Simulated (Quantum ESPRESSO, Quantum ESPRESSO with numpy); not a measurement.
# Carriers in CsH (invented, h-BN type), part 6 of 6

Aim: where do the bands of CsH (invented, h-BN type) have their extrema, how heavy are electrons and holes, and what Seebeck coefficient follows?

Quantum ESPRESSO 7.5; DFT LDA, scalar-relativistic, plane waves, PseudoDojo stringent norm-conserving pseudopotentials.

So far. Step 4 (Ground state): At this level the gap is 2.56 eV on the k-mesh of the self-consistent run, which can miss the band edges. Step 6 (Bands along a path): The path shows an indirect gap of 2.59 eV (valence top at H, conduction bottom between Γ and M). The least direct gap is 2.78 eV. The relaxed cell has a = 5.092, c = 6.077 Å (conventional setting).

### 9. Curvature at the band edges

The curvature is taken from levels at small steps around each extremum, in 13 directions and at two step lengths.

Input file bands.in:

```
&control
  verbosity = 'high'
   calculation = 'bands'
   prefix = 'x'
   outdir = './tmp'
   pseudo_dir = './pseudo'
/
&system
  nbnd = 20
   ibrav = 0
   nat = 4
   ntyp = 2
   ecutwfc = 74.0
   occupations = 'fixed'
/
&electrons
  diago_full_acc = .true.
  diago_thr_init = 1.0d-9
   conv_thr = 1.0d-12
   mixing_beta = 0.7
   electron_maxstep = 100
/
ATOMIC_SPECIES
 Cs    132.9055  Cs.upf
 H       1.0080  H.upf
CELL_PARAMETERS angstrom
     5.091746540    0.000000000    0.000000000
    -2.545873270    4.409581853    0.000000000
     0.000000000    0.000000000    6.076500607
ATOMIC_POSITIONS crystal
 Cs     0.333333333   0.666666667   0.250000000
 Cs     0.666666667   0.333333333   0.750000000
 H      0.666666667   0.333333333   0.250000000
 H      0.333333333   0.666666667   0.750000000
K_POINTS crystal
 106
   0.000000000  0.337578883  0.363500135 1
   0.032415065  0.321371351  0.363500135 1
   0.000000000  0.365651153  0.363500135 1
   0.000000000  0.337578883  0.402184339 1
   0.022920912  0.345968520  0.363500135 1
   0.022920912  0.306268335  0.363500135 1
   0.022920912  0.326118427  0.390853998 1
   0.022920912  0.326118427  0.336146272 1
      [... 98 more points cut here ...]
```

Started as:

```bash
$ OMP_NUM_THREADS=1 mpirun -n 4 pw.x -nk 4 -in bands.in > bands.out
```

Output:

```text
[banner, memory and clock lines left out]
Program PWSCF v.7.5

     Atomic positions and unit cell read from directory:
     ./tmp/x.save/

     Message from routine setup:
     using ibrav=0 with symmetry is DISCOURAGED, use correct ibrav instead

     G-vector sticks info

     bravais-lattice index     =            0
     lattice parameter (alat)  =       9.6220  a.u.
     unit-cell volume          =     920.6919 (a.u.)^3
     number of atoms/cell      =            4
     number of atomic types    =            2
     number of electrons       =        20.00
     number of Kohn-Sham states=           20
     kinetic-energy cutoff     =      74.0000  Ry
     charge density cutoff     =     296.0000  Ry
     Exchange-correlation= SLA  PW   NOGX NOGC
                           (   1   4   0   0   0   0   0)

     celldm(1)=   9.622006  celldm(2)=   0.000000  celldm(3)=   0.000000
     celldm(4)=   0.000000  celldm(5)=   0.000000  celldm(6)=   0.000000

     crystal axes: (cart. coord. in units of alat)
               a(1) = (   1.000000   0.000000   0.000000 )
               a(2) = (  -0.500000   0.866025   0.000000 )
               a(3) = (   0.000000   0.000000   1.193402 )

     reciprocal axes: (cart. coord. in units 2 pi/alat)
               b(1) = (  1.000000  0.577350 -0.000000 )
               b(2) = (  0.000000  1.154701  0.000000 )
               b(3) = (  0.000000 -0.000000  0.837941 )

     PseudoPot. # 1 for Cs read from file:
     ./pseudo/Cs.upf
     Pseudo is Norm-conserving + core correction, Zval =  9.0
     Using radial grid of 2328 points,  8 beta functions with:
                l(1) =   0
                l(2) =   0
                l(3) =   1
                l(4) =   1
                l(5) =   2
                l(6) =   2
                l(7) =   3
                l(8) =   3

     PseudoPot. # 2 for H  read from file:
     ./pseudo/H.upf
     Pseudo is Norm-conserving, Zval =  1.0
     Using radial grid of 1180 points,  3 beta functions with:
                l(1) =   0
                l(2) =   0
                l(3) =   1

     atomic species   valence    mass     pseudopotential
     Cs                9.00   132.90550     Cs( 1.00)
     H                 1.00     1.00800     H ( 1.00)

     24 Sym. Ops., with inversion, found (12 have fractional translation)

   Cartesian axes

     site n.     atom                  positions (alat units)
         1        Cs     tau(   1) = (  -0.0000000   0.5773503   0.2983505  )
         2        Cs     tau(   2) = (   0.5000000   0.2886751   0.8950515  )
         3        H      tau(   3) = (   0.5000000   0.2886751   0.2983505  )
         4        H      tau(   4) = (  -0.0000000   0.5773503   0.8950515  )

   Crystallographic axes

     site n.     atom                  positions (cryst. coord.)
         1        Cs     tau(   1) = (  0.3333333  0.6666667  0.2500000  )
         2        Cs     tau(   2) = (  0.6666667  0.3333333  0.7500000  )
         3        H      tau(   3) = (  0.6666667  0.3333333  0.2500000  )
         4        H      tau(   4) = (  0.3333333  0.6666667  0.7500000  )

     number of k points=   106
                       cart. coord. in units 2pi/alat
        k(    1) = (   0.0000000   0.3898025   0.3045915), wk =   0.0188679
        k(    2) = (   0.0324151   0.3898025   0.3045915), wk =   0.0188679
        k(    3) = (   0.0000000   0.4222176   0.3045915), wk =   0.0188679
        k(    4) = (   0.0000000   0.3898025   0.3370066), wk =   0.0188679
        k(    5) = (   0.0229209   0.4127234   0.3045915), wk =   0.0188679
        k(    6) = (   0.0229209   0.3668816   0.3045915), wk =   0.0188679
        [...]

                       cryst. coord.
        k(    1) = (   0.0000000   0.3375789   0.3635001), wk =   0.0188679
        k(    2) = (   0.0324151   0.3213714   0.3635001), wk =   0.0188679
        k(    3) = (   0.0000000   0.3656512   0.3635001), wk =   0.0188679
        k(    4) = (   0.0000000   0.3375789   0.4021843), wk =   0.0188679
        k(    5) = (   0.0229209   0.3459685   0.3635001), wk =   0.0188679
        k(    6) = (   0.0229209   0.3062683   0.3635001), wk =   0.0188679
        [...]

     Dense  grid:    79089 G-vectors     FFT dimensions: (  54,  54,  64)

     Dynamical RAM for                 wfc:       3.02 MB

     Dynamical RAM for     wfc (w. buffer):       3.02 MB

     Dynamical RAM for           str. fact:       2.41 MB

     Dynamical RAM for           local pot:       0.00 MB

     Dynamical RAM for          nlocal pot:      11.18 MB

     Dynamical RAM for                qrad:       6.63 MB

     Dynamical RAM for          rho,v,vnew:       7.89 MB

     Dynamical RAM for           G-vectors:       5.13 MB

     Dynamical RAM for          h,s,v(r/c):       0.07 MB

     Dynamical RAM for          <psi|beta>:       0.02 MB

     Dynamical RAM for                 psi:       6.04 MB

     Dynamical RAM for                hpsi:       6.04 MB

     Dynamical RAM for      wfcinit/wfcrot:       6.05 MB

     The potential is recalculated from file :
     ./tmp/x.save/charge-density

     Starting wfcs are   12 randomized atomic wfcs +    8 random wfcs

     Band Structure Calculation
     Davidson diagonalization with overlap

     Computing kpt #:     1  of    27 on this pool

     Computing kpt #:     2  of    27 on this pool

     Computing kpt #:     3  of    27 on this pool

     Computing kpt #:     4  of    27 on this pool
     c_bands:  1 eigenvalues not converged

     Computing kpt #:     5  of    27 on this pool

     Computing kpt #:     6  of    27 on this pool

     Computing kpt #:     7  of    27 on this pool

     Computing kpt #:     8  of    27 on this pool

     Computing kpt #:     9  of    27 on this pool

     Computing kpt #:    10  of    27 on this pool

     Computing kpt #:    11  of    27 on this pool

     Computing kpt #:    12  of    27 on this pool

     Computing kpt #:    13  of    27 on this pool

     Computing kpt #:    14  of    27 on this pool

     Computing kpt #:    15  of    27 on this pool

     Computing kpt #:    16  of    27 on this pool

[...]
Computing kpt #:    20  of    27 on this pool

     Computing kpt #:    21  of    27 on this pool

     Computing kpt #:    22  of    27 on this pool

     Computing kpt #:    23  of    27 on this pool

     Computing kpt #:    24  of    27 on this pool

     Computing kpt #:    25  of    27 on this pool

     Computing kpt #:    26  of    27 on this pool

     Computing kpt #:    27  of    27 on this pool

     ethr =  1.00E-09,  avg # of iterations = 68.1

     End of band structure calculation

          k = 0.0000 0.3898 0.3046 (  9891 PWs)   bands (ev):

   -18.4890 -18.4503  -5.7899  -5.6489  -5.3224  -5.1367  -5.0926  -4.9058
     2.3262   2.4144   5.2946   5.6154   7.3297   7.5596   7.9596   7.9643
     9.3698   9.4242  10.2303  10.5601

          k = 0.0324 0.3898 0.3046 (  9901 PWs)   bands (ev):

   -18.4888 -18.4503  -5.7897  -5.6500  -5.3251  -5.1387  -5.0902  -4.9048
     2.3298   2.4175   5.2955   5.6165   7.3192   7.5325   7.9618   7.9898
     9.3555   9.4619  10.2183  10.5445

          k = 0.0000 0.4222 0.3046 (  9899 PWs)   bands (ev):

   -18.4860 -18.4513  -5.8075  -5.6766  -5.3286  -5.1387  -5.0796  -4.9038
     2.3725   2.4482   5.3014   5.6018   7.3922   7.5255   7.9195   8.0931
     9.4264   9.4971  10.1606  10.5777

          k = 0.0000 0.3898 0.3370 (  9899 PWs)   bands (ev):

   -18.4837 -18.4555  -5.7874  -5.6848  -5.2977  -5.1626  -5.0530  -4.9169
     2.3925   2.4576   5.2980   5.5202   7.3893   7.5308   7.8267   7.8447
     9.5409   9.5481  10.2023  10.5070

     [... levels at further points cut ...]
          k = 0.3708 0.5399-0.4564 (  9908 PWs)   bands (ev):

   -18.4657 -18.4636  -5.8212  -5.8127  -5.3893  -5.3086  -4.8909  -4.8795
     2.7255   2.7301   5.8351   5.8880   6.3262   6.3340   8.4684   8.6077
     8.9023   8.9715  10.8520  10.8800

     XML data file, pseudopotentials, collected wavefunctions
```

Elapsed: 1.7 min, on 4 MPI ranks of Arm Neoverse V2, shared host; peak memory 0.09 GiB.

Numbers from this step:

```
gap                             : 2.544 eV
least direct gap at the extrema : 2.880 eV
```

Principal masses from central differences at 0.008 and 0.03 1/Å; none where several bands meet, where no mass tensor could be fitted or where the gap at the point is too small for a parabola; 0.04 and 0.08 1/Å away from Γ, extrapolated to zero step, since the plane-wave count jumps with k. Band extrema:

```tsv
band	point	k1	k2	k3	valleys in the zone	degeneracy	E - E_VBM (eV)	direct gap there (eV)	m1 (m_e)	m2 (m_e)	m3 (m_e)	DOS mass of one valley (m_e)	conductivity mass (m_e)	non-parabolicity (1/eV)
conduction	(0,0.34,0.36)	0	0.3376	0.3635	12	1	2.544	2.88	0.801	2.27	6.92	2.33	1.64	-
valence	H	0.3333	0.3333	-0.5	2	2	0	3.255	-	-	-	-	-	-
```

Cartesian directions of the cell. Directional masses, by row:

```tsv
band	point	branch from the edge	offset from the edge (eV)	m along 100 (m_e)	m along 010 (m_e)	m along 001 (m_e)	m along 110 (m_e)	m along 101 (m_e)	m along 011 (m_e)	m along 111 (m_e)
conduction	(0,0.34,0.36)	1	0	6.91	0.815	2.16	1.46	3.3	1.4	1.91
valence	H	1	0	1.9	1.9	0.567	1.9	0.96	0.96	1.19
valence	H	2	0	1.9	1.9	0.567	1.9	0.801	0.8	0.964
```

The refined gap is 2.544 eV, 13 meV under the value on the ground-state mesh, which misses an extremum. Spin–orbit coupling is left out, and with these heavy atoms it can move the edges and change the masses.

### 10. Boltzmann transport at constant relaxation time

The bands are interpolated by star functions and summed on a fine mesh. With rigid bands and one relaxation time τ, the Seebeck coefficient is free of τ and the conductivities scale with it.

This step: DFT LDA, scalar-relativistic, plane waves, PseudoDojo stringent norm-conserving pseudopotentials (Quantum ESPRESSO with numpy post-processing).

This step gave:

```yaml
hole_density_of_states_mass_at_300_k: 3.44 m_e, all valleys
electron_density_of_states_mass_at_300_k: 14.7 m_e, all valleys; rough where light
gap_used: 2.544 eV
```

Rigid bands, constant relaxation time; rows that the mesh does not resolve are left out; y agrees with x. Transport, by row, the first 40 of 48 rows:

```tsv
T (K)	doping (cm^-3, + holes)	mu - E_VBM (eV)	S x (uV/K)	S z (uV/K)	sigma/tau x (1/(Ω m s))	sigma/tau z (1/(Ω m s))	kappa_e/tau x (W/(m K s))	kappa_e/tau z (W/(m K s))	S² sigma/tau x (W/(m K² s))	S² sigma/tau z (W/(m K² s))	R_H, B along z (cm³/C)	Lorenz number (1e-8 V²/K²)	conductivity mass (m_e)	minority/majority carriers	mean S with tau ~ 1/DOS (uV/K)
300	-1.00e21	2.543	-205.7	-185.4	1.95e19	1.06e19	7.73e13	5.89e13	8.25e11	3.66e11	9.46e-4	1.43	1.7	3.00e-44	-201.4
300	-3.00e20	2.506	-309.7	-280.6	5.92e18	3.52e18	2.27e13	1.74e13	5.68e11	2.78e11	0.00258	1.36	1.65	4.20e-43	-294.4
300	-1.00e20	2.477	-404.3	-373	1.98e18	1.21e18	7.54e12	5.79e12	3.24e11	1.69e11	0.00727	1.35	1.63	4.00e-42	-385.4
300	-3.00e19	2.445	-508	-475.9	5.94e17	3.68e17	2.26e12	1.73e12	1.53e11	8.34e10	0.0237	1.34	1.63	4.50e-41	-487.7
300	-1.00e19	2.416	-602.7	-570.3	1.98e17	1.23e17	7.53e11	5.78e11	7.20e10	4.01e10	0.0706	1.34	1.63	4.10e-40	-582
300	-3.00e18	2.385	-706.4	-674	5.95e16	3.70e16	2.26e11	1.73e11	2.97e10	1.68e10	0.235	1.34	1.63	4.60e-39	-685.6
300	-1.00e18	2.357	-801.1	-768.6	1.98e16	1.23e16	7.53e10	5.78e10	1.27e10	7.29e9	0.703	1.34	1.63	4.10e-38	-780.3
300	-1.00e17	2.297	-999.5	-967	1.98e15	1.23e15	7.53e9	5.78e9	1.98e9	1.15e9	7.03	1.34	1.63	4.10e-36	-978.7
300	1.00e17	0.1907	846.1	855.9	1.28e15	4.59e15	6.69e9	2.69e10	9.13e8	3.36e9	59.4	1.88	1.18	4.10e-36	794.5
300	1.00e18	0.1311	647.7	657.5	1.28e16	4.59e16	6.69e10	2.69e11	5.35e9	1.98e10	5.94	1.88	1.18	4.10e-38	596.1
300	3.00e18	0.1026	553.1	563	3.82e16	1.38e17	2.01e11	8.08e11	1.17e10	4.36e10	1.98	1.88	1.18	4.50e-39	501.6
300	1.00e19	0.0711	449.8	459.7	1.27e17	4.58e17	6.70e11	2.70e12	2.58e10	9.69e10	0.593	1.89	1.19	4.00e-40	398.4
300	3.00e19	0.0416	356.2	366.3	3.80e17	1.37e18	2.01e12	8.11e12	4.83e10	1.84e11	0.197	1.9	1.19	4.30e-41	305.4
300	1.00e20	0.0069	256.2	266.8	1.25e18	4.55e18	6.74e12	2.73e13	8.22e10	3.24e11	0.0586	1.93	1.2	3.30e-42	207
300	3.00e20	-0.0314	171.5	183.3	3.62e18	1.35e19	2.03e13	8.34e13	1.06e11	4.52e11	0.019	2	1.23	2.50e-43	125.8
300	1.00e21	-0.0917	95.1	109.6	1.07e19	4.31e19	6.51e13	2.77e14	9.69e10	5.17e11	0.00481	2.11	1.31	7.40e-45	60.1
600	-1.00e21	2.496	-244.1	-267.5	1.72e19	1.01e19	1.08e14	1.01e14	1.03e12	7.22e11	0.00274	1.18	1.9	5.50e-22	-278.8
600	-3.00e20	2.428	-349.4	-368.2	5.25e18	3.08e18	3.17e13	3.03e13	6.41e11	4.17e11	0.00829	1.15	1.87	6.80e-21	-380.2
600	-1.00e20	2.369	-444.5	-461.9	1.76e18	1.03e18	1.05e13	1.01e13	3.47e11	2.20e11	0.0242	1.14	1.86	6.40e-20	-474.1
600	-3.00e19	2.307	-548.4	-565.4	5.28e17	3.10e17	3.14e12	3.03e12	1.59e11	9.90e10	0.0799	1.14	1.86	7.10e-19	-577.6
600	-1.00e19	2.25	-643.2	-659.9	1.76e17	1.03e17	1.05e12	1.01e12	7.28e10	4.50e10	0.239	1.14	1.86	6.40e-18	-672.1
600	-3.00e18	2.187	-746.9	-763.7	5.28e16	3.10e16	3.14e11	3.03e11	2.95e10	1.81e10	0.796	1.14	1.86	7.20e-17	-775.9
600	-1.00e18	2.131	-841.6	-858.3	1.76e16	1.03e16	1.05e11	1.01e11	1.25e10	7.62e9	2.39	1.14	1.86	6.50e-16	-870.5
600	-1.00e17	2.011	-1040	-1057	1.76e15	1.03e15	1.05e10	1.01e10	1.90e9	1.15e9	23.9	1.14	1.86	6.50e-14	-1069
600	1.00e17	0.4411	936.5	951.9	1.06e15	4.25e15	9.98e9	4.26e10	9.28e8	3.85e9	47	1.64	1.33	6.50e-14	891.9
600	1.00e18	0.322	738.1	753.5	1.06e16	4.25e16	9.98e10	4.26e11	5.77e9	2.41e10	4.7	1.64	1.33	6.50e-16	693.5
600	3.00e18	0.2652	643.5	658.9	3.17e16	1.28e17	2.99e11	1.28e12	1.31e10	5.53e10	1.56	1.64	1.33	7.20e-17	598.9
600	1.00e19	0.2027	539.8	555.2	1.06e17	4.25e17	9.97e11	4.25e12	3.08e10	1.31e11	0.468	1.64	1.33	6.40e-18	495.4
600	3.00e19	0.1452	445.5	460.9	3.16e17	1.27e18	2.99e12	1.28e13	6.28e10	2.71e11	0.155	1.64	1.33	7.00e-19	401.3
600	1.00e20	0.0808	343.1	358.4	1.04e18	4.23e18	9.95e12	4.24e13	1.23e11	5.43e11	0.0457	1.64	1.34	6.10e-20	299.9
600	3.00e20	0.0178	251.9	267	3.06e18	1.26e19	2.97e13	1.26e14	1.94e11	8.96e11	0.0144	1.66	1.36	6.00e-21	211.4
600	1.00e21	-0.0648	158.7	172.2	9.43e18	4.06e19	9.64e13	4.10e14	2.38e11	1.21e12	0.00328	1.69	1.42	3.60e-22	127.7
900	-1.00e21	2.439	-261.6	-297.7	1.55e19	1.05e19	1.27e14	1.32e14	1.06e12	9.34e11	0.00484	1.03	2.03	2.20e-14	-312.7
900	-3.00e20	2.339	-367	-401.2	4.73e18	3.16e18	3.74e13	3.93e13	6.37e11	5.09e11	0.015	1	2.01	2.60e-13	-416.2
900	-1.00e20	2.252	-462.2	-495.8	1.58e18	1.05e18	1.24e13	1.31e13	3.38e11	2.59e11	0.0441	0.997	2	2.40e-12	-510.8
900	-3.00e19	2.158	-566.1	-599.5	4.76e17	3.16e17	3.72e12	3.91e12	1.52e11	1.14e11	0.146	0.995	2	2.70e-11	-614.5
900	-1.00e19	2.073	-660.8	-694.2	1.59e17	1.05e17	1.24e12	1.30e12	6.93e10	5.08e10	0.437	0.994	2	2.40e-10	-709.2
900	-3.00e18	1.98	-764.6	-797.9	4.76e16	3.16e16	3.72e11	3.91e11	2.78e10	2.01e10	1.45	0.994	2	2.70e-9	-812.9
900	-1.00e18	1.894	-859.3	-892.6	1.59e16	1.05e16	1.24e11	1.30e11	1.17e10	8.39e9	4.36	0.994	2	2.40e-8	-907.6
900	-1.00e17	1.716	-1058	-1091	1.59e15	1.05e15	1.24e10	1.31e10	1.78e9	1.25e9	43.6	0.997	2	2.40e-6	-1106
```

Mean of the diagonal. Table of Seebeck coefficient by p-type doping:

```tsv
p-type doping (cm^-3)	300 K (μV/K)	600 K (μV/K)	900 K (μV/K)
1.0e17	849	942	988
1.0e18	651	743	790
3.0e18	556	649	695
1.0e19	453	545	592
3.0e19	360	451	497
1.0e20	260	348	394
3.0e20	175	257	300
1.0e21	99.9	163	201
```

The density of states has structure finer than the step of the table below, so its rows give means over 0.2 eV, whole bins alone (the curve runs from -1.5 to 4.04 eV). Peaks (eV: height): -0.64: 6.18, 2.58: 11.0, 3.24: 3.96.

The density of states by energy, zero at the valence-band maximum; means over each step:

```tsv
energy (eV)	density of states (states/eV/cell)
-1.4	0.367
-1.2	0.651
-1.0	1.55
-0.8	3.31
-0.6	5.66
-0.4	4.12
-0.2	3.54
0.0	0.665
0.2	0
0.4	0
0.6	0
0.8	0
1.0	0
1.2	0
1.4	0
1.6	0
1.8	0
2.0	0
2.2	0
2.4	0
2.6	6.36
2.8	4.09
3.0	2.33
3.2	2.58
3.4	1.81
3.6	1.25
3.8	1.03
```

Settings: bands on 18×18×10 points, 1435 star functions (5 a point), sums on 99×99×72; no shift of the gap.

The thermal density-of-states mass of electrons, 15 mₑ, differs from 12 mₑ from the curvature and the valley count: higher valleys or non-parabolic bands add states within kT.

### 11. What came out

```
gap                                                      : 2.544 eV, indirect
valence-band maximum                                     : H
conduction-band minimum                                  : k = (0, 0.34, 0.36)
electron masses (mₑ)                                     : 0.801, 2.27, 6.92
electron valleys                                         : 12
hole valleys                                             : 2
hole masses along [100], from the top branch down (mₑ)   : 1.9, 1.9
hole masses along [001], from the top branch down (mₑ)   : 0.567, 0.567
Seebeck coefficient at 300 K, n-type 1e19 cm⁻³ (x, y, z) : -603, -603, -570 µV/K
Seebeck coefficient at 300 K, p-type 1e19 cm⁻³ (x, y, z) : 450, 450, 460 µV/K
```

**Reading.** CsH (invented, h-BN type) has an indirect gap of 2.54 eV at this level, from H to k = (0, 0.34, 0.36), with conductivity masses of 1.6 mₑ (from the curvature) for electrons and 1.2 mₑ (thermal average) for holes. The conduction valley is strongly anisotropic: its heaviest mass is 8.6 times its lightest. The valence top is 2-fold degenerate, so holes have several branches whose masses depend on direction. At 1e20 cm⁻³ and 300 K the power factor over τ is larger for electrons, by a factor of 1.7; equal relaxation times are assumed, which favours heavy bands. Between 1e17 and 1e18 cm⁻³ the Seebeck coefficient of holes falls by 198 µV/K, the (k/e) ln 10 = 198 µV/K a decade of a non-degenerate gas. At 300 K and 1e18 cm⁻³ the electrons give a Lorenz number of 1.34e-8 V²/K², against 1.86e-8 for one parabolic band: bands that are flat along one direction or narrow against kT pull it down (1.49e-8 in two dimensions). Semilocal functionals usually give gaps that are too small, and light masses that are too light along with them. Spin–orbit coupling is left out, which can shift and split bands of the heavier elements. The structure was built on a prototype and is not known to exist; its stability against other structures was not tested.

[Launcher and loader lines and one remark on files are left out of these logs.]

[Logs are printed without paths, hosts, clocks, repeated set-up lines and the standing remarks that a program may print on its own settings, such as how far it seeks lower states.]

[Hosts, paths, dates, database ids (printed as entryN), source tags and the programs' standing remarks are cut or masked in the printed files.]
